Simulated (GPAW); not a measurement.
## Os chain with an O atom bridging one bond: current against bias, fitted and tested on a withheld row

System: Os chain with an O atom bridging one bond, 14 Os and 1 O in the cell. Cell as run: a = 9.000, b = 9.000, c = 32.120 Å, angles 90.0, 90.0, 90.0°, 15 atoms. From the study “Ballistic transport through an Os chain with an O atom bridging one bond, cheap and dear”.

Method: GPAW LCAO, PAW setups; Landauer transmission from Green's functions with principal layers (ASE), zero bias; GPAW LCAO, PAW setups; Landauer transmission from Green's functions with principal layers (ASE), zero bias (GPAW 26.7.0). Settings shared by all rows: DZP basis, PBE, grid spacing 0.18 Å, smearing width 0.1 eV, energies (-2, 2, 0.05) eV, broadening 0.0001 eV, 1×1×3 SCF mesh, 10 k-points along the leads, period 11.4 Å, temperature 77 K. This run has no spin polarisation, although Os can carry a moment. The geometry was built from estimated bond lengths and not relaxed, so the numbers describe this model structure. The run had no spin polarisation, so a magnetic state, which chains and small molecules with open shells often have, wasn't tested. Spin-orbit coupling is left out, which matters for the heavy atoms here. The currents use the zero-bias T(E) throughout, which holds only while the bias is small against the distance to the nearest feature.

Current through one cell, from the zero-bias transmission. not self-consistent under bias; the bias window is split evenly.

Results; the value marked ? is withheld:

```
bias (V)  current (μA)
     0.1          34.0
     0.2          67.8
     0.5         167.7
       1             ?
     1.5         456.7
       2         590.9
```

What current should the row at bias = 1 V hold? Fit a suitable law to the other rows.

**Law.** With a transmission fixed at zero bias and a window split evenly, the current is odd in the bias: the first term is the conductance and the next ones follow the change of the transmission across the window. In symbols, I = c1 V + c3 V³ + c5 V⁵, with current in μA.

**Fit.** Least squares on 5 rows gives c1 = 340.624, c3 = -22.207 and c5 = 2.7284.

```
bias (V)  computed     fit  computed − fit
     0.1      34.0   34.04           -0.04
     0.2      67.8   67.95           -0.15
     0.5     167.7  167.62            0.08
     1.5     456.7  456.71           -0.01
       2     590.9  590.90            0.00
```

In this fit the linear term is a conductance of 4.4 G₀ (G₀ = 77.48 μS).

**Prediction.** At bias = 1 V the law predicts 321.15 μA. The computed value is 319.3 μA, 1.85 below the prediction (0.6 % of it). The row lies between fitted rows, so this is an interpolation. The miss is 24 times the rms residual of the fit, 0.08.

Run time: 2.7 min on 1 thread of Arm Neoverse V2, shared host (GPAW, transmission, PBE, LCAO, Os14O, 15 atoms, k-mesh 1×1×3, basis dzp, transverse mesh 1×1).

[Logs are printed without paths, hosts, clocks, repeated set-up lines and the standing remarks that a program may print on its own settings, such as how far it seeks lower states.]

[Hosts, paths, dates, database ids (printed as entryN), source tags and the programs' standing remarks are cut or masked in the printed files.]
